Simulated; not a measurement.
# Simulated STM of Ag(100)-(2x1) missing row, part 2 of 2

Aim: Tersoff-Hamann images and vacuum spectra of Ag(100)-(2x1) missing row.

Plane-wave DFT, PBEsol, built-in PAW (the session's first sound run).

So far, work function, upper face (eV): step 2 (relaxation) 4.19; step 3 (band densities for the images) 4.20.

**5. The same run with other settings: scf.eigensolver.kind = "davidson"**

Another changed input: it repeats the earlier run that gave the images with scf.eigensolver.kind to davidson; its output block differs too.

File input.yaml:

```yaml
crystal:
  lattice:
    - [5.7841334701, 0.0, 0.0]
    - [0.0, 2.8920667351, 0.0]
    - [0.0, 0.0, 23.135]
  atoms:
    - { symbol: Ag, position: [0.25, 0.5, 0.3674086881] }
    - { symbol: Ag, position: [0.75, 0.5, 0.3674086881] }
    - { symbol: Ag, position: [0.0, 0.0, 0.455802896] }
    - { symbol: Ag, position: [0.5, 0.0, 0.455802896] }
    - { symbol: Ag, position: [0.2571070238, 0.5, 0.5420674355] }
    - { symbol: Ag, position: [0.7428929762, 0.5, 0.5420674355] }
    - { symbol: Ag, position: [0.0, 0.0, 0.6211878658] }
kpoints:
  mp_grid: { grid: [10, 20, 1] }
hamiltonian:
  xc: pbesol
scf:
  occupations: { method: fermi_dirac, width: 0.05 }
  convergence: { dr2_threshold: 1.0e-09 }
  n_extra_bands: 17
  eigensolver: { kind: davidson }
efield:
  axis: 3
  dipole_correction: true
  ramp_position: 0.97
  ramp_width: 0.06
output:
  band_densities: [{ e_range: [-1.0, 0] }, { e_range: [0, 1.0] }]
  write_potential: true
  write_density: true
  volumetric_format: npy
```

Started as:

```bash
dft run input.yaml --threads 4 --pin off --max-ram 6144MiB --backend cpu --events-out ev --progress --plain --runs-dir out
```

Run time: 89 s. Hardware: 4 threads of Arm Neoverse V2, shared host; peak memory 2.1 GiB.

Numbers from this step:

```
work function, lower face      : 4.333 eV
dipole along the normal        : 0.01240 e·Å
step between the vacuum levels : -0.1341 eV
```

Tip height over the top atom over a1 and a2. Constant current at the density 3.992e-05 e/Å^3, sample bias -1 V.

Ten even steps from '_' (2.87 Å) to '@' (3.76 Å):
```
@@@@@@%%##**++--::______::--++**##%%@@@@
@@@@@@%%##**++--::______::--++**##%%@@@@
@@@@@@%%##**++--::______::--++**##%%@@@@
@@@@@@%%##**++--::______::--++**##%%@@@@
@@@@@@%%##**++--::______::--++**##%%@@@@
@@@@@@%%##**++--..______..--++**##%%@@@@
@@@@@@%%##**++--..______..--++**##%%@@@@
@@@@@@%%##**++--..______..--++**##%%@@@@
@@@@@@%%##**++--..______..--++**##%%@@@@
@@@@@@%%##**++--..______..--++**##%%@@@@
@@@@@@%%##**++--..______..--++**##%%@@@@
@@@@@@%%##**++--..______..--++**##%%@@@@
@@@@@@%%##**++--..______..--++**##%%@@@@
@@@@@@%%##**++--..______..--++**##%%@@@@
@@@@@@%%##**++--::______::--++**##%%@@@@
@@@@@@%%##**++--::______::--++**##%%@@@@
@@@@@@%%##**++--::______::--++**##%%@@@@
@@@@@@%%##**++--::______::--++**##%%@@@@
@@@@@@%%##**++--::______::--++**##%%@@@@
@@@@@@%%##**++--::______::--++**##%%@@@@
```
Columns: a1 from 0 to 0.95; rows upwards: a2 from 0 to 0.95.

Tip height over the top atom over a1 and a2. Constant current at the density 1.245e-04 e/Å^3, sample bias +1 V.

Values in Å, 12 rows by 16 columns, each cell a mean:
```
3.77 3.74 3.69 3.60 3.45 3.29 3.11 2.95 2.88 2.97 3.14 3.32 3.50 3.62 3.70 3.75
3.77 3.74 3.69 3.60 3.45 3.29 3.11 2.95 2.88 2.97 3.14 3.32 3.50 3.61 3.70 3.75
3.76 3.74 3.68 3.59 3.44 3.28 3.10 2.94 2.88 2.97 3.13 3.31 3.49 3.61 3.69 3.75
3.76 3.73 3.68 3.59 3.44 3.28 3.10 2.94 2.87 2.96 3.13 3.31 3.49 3.60 3.69 3.74
3.75 3.73 3.67 3.58 3.43 3.27 3.09 2.93 2.87 2.96 3.12 3.30 3.48 3.60 3.68 3.74
3.75 3.73 3.67 3.58 3.43 3.27 3.09 2.93 2.86 2.95 3.12 3.30 3.48 3.60 3.68 3.74
3.75 3.73 3.67 3.58 3.43 3.27 3.09 2.93 2.87 2.96 3.12 3.30 3.48 3.60 3.68 3.74
3.75 3.73 3.68 3.59 3.44 3.27 3.09 2.93 2.87 2.96 3.12 3.30 3.48 3.60 3.69 3.74
3.76 3.74 3.68 3.59 3.44 3.28 3.10 2.94 2.87 2.96 3.13 3.31 3.49 3.61 3.69 3.74
3.76 3.74 3.68 3.60 3.45 3.28 3.11 2.94 2.88 2.97 3.14 3.31 3.49 3.61 3.70 3.75
3.77 3.74 3.69 3.60 3.45 3.29 3.11 2.95 2.88 2.97 3.14 3.32 3.50 3.62 3.70 3.75
3.77 3.75 3.69 3.60 3.45 3.29 3.11 2.95 2.88 2.98 3.14 3.32 3.50 3.62 3.70 3.75
```
Columns: a1 from 0 to 0.95; rows upwards: a2 from 0 to 0.95.

```
                                    quantity  this run  earlier run  difference
              work function, upper face (eV)     4.199        4.199      4.0e-5
              work function, lower face (eV)     4.333        4.334     -3.0e-5
               dipole along the normal (e·Å)   0.01240      0.01241     -6.5e-6
                decay constant at -1 V (Å⁻¹)     1.188        1.188     -1.7e-6
corrugation at -1 V, setpoint from 3.5 Å (Å)    0.8949       0.8949      7.3e-7
                decay constant at +1 V (Å⁻¹)     1.004        1.004      4.9e-6
corrugation at +1 V, setpoint from 3.5 Å (Å)    0.9171       0.9171     -8.8e-6
```

Nothing in the table moves by 0.01 in its unit (for the dipole 0.5 % and 5e-5 e·Å).

**6. Summary of results**

| Property | Result |
| --- | --- |
| work function | 4.20 eV |
| filled states, sample bias -0.3 V, setpoint the mean density at 3.5 Å | corrugation 0.74 Å, highest over Ag |
| filled states, sample bias -1 V, setpoint the mean density at 3.5 Å | corrugation 0.89 Å, highest over Ag |
| filled states, sample bias -2 V, setpoint the mean density at 3.5 Å | corrugation 0.88 Å, highest over Ag |
| empty states, sample bias +0.3 V, setpoint the mean density at 3.5 Å | corrugation 0.83 Å, highest over Ag |
| empty states, sample bias +1 V, setpoint the mean density at 3.5 Å | corrugation 0.92 Å, highest over Ag |
| empty states, sample bias +2 V, setpoint the mean density at 3.5 Å | corrugation 0.95 Å, highest over Ag |

The bright spots lie over Ag in the filled states and over Ag in the empty states, with corrugations from 0.74 to 0.95 Å. Between 3 and 5 Å the density falls as exp(−2κz) with κ from 0.94 to 1.21 Å⁻¹, so the current drops by a factor of 6.6 to 11 per ångström. The Tersoff-Hamann model takes an s-wave tip and leaves out forces between tip and sample. The in-plane cell was held at the value typed in, not relaxed. Spin-orbit coupling is left out, which matters for the bands of elements this heavy.

[Logs are printed without paths, hosts, clocks, repeated set-up lines and the standing remarks that a program may print on its own settings, such as how far it seeks lower states.]

[Hosts, paths, dates, database ids (printed as entryN), source tags and the programs' standing remarks are cut or masked in the printed files.]
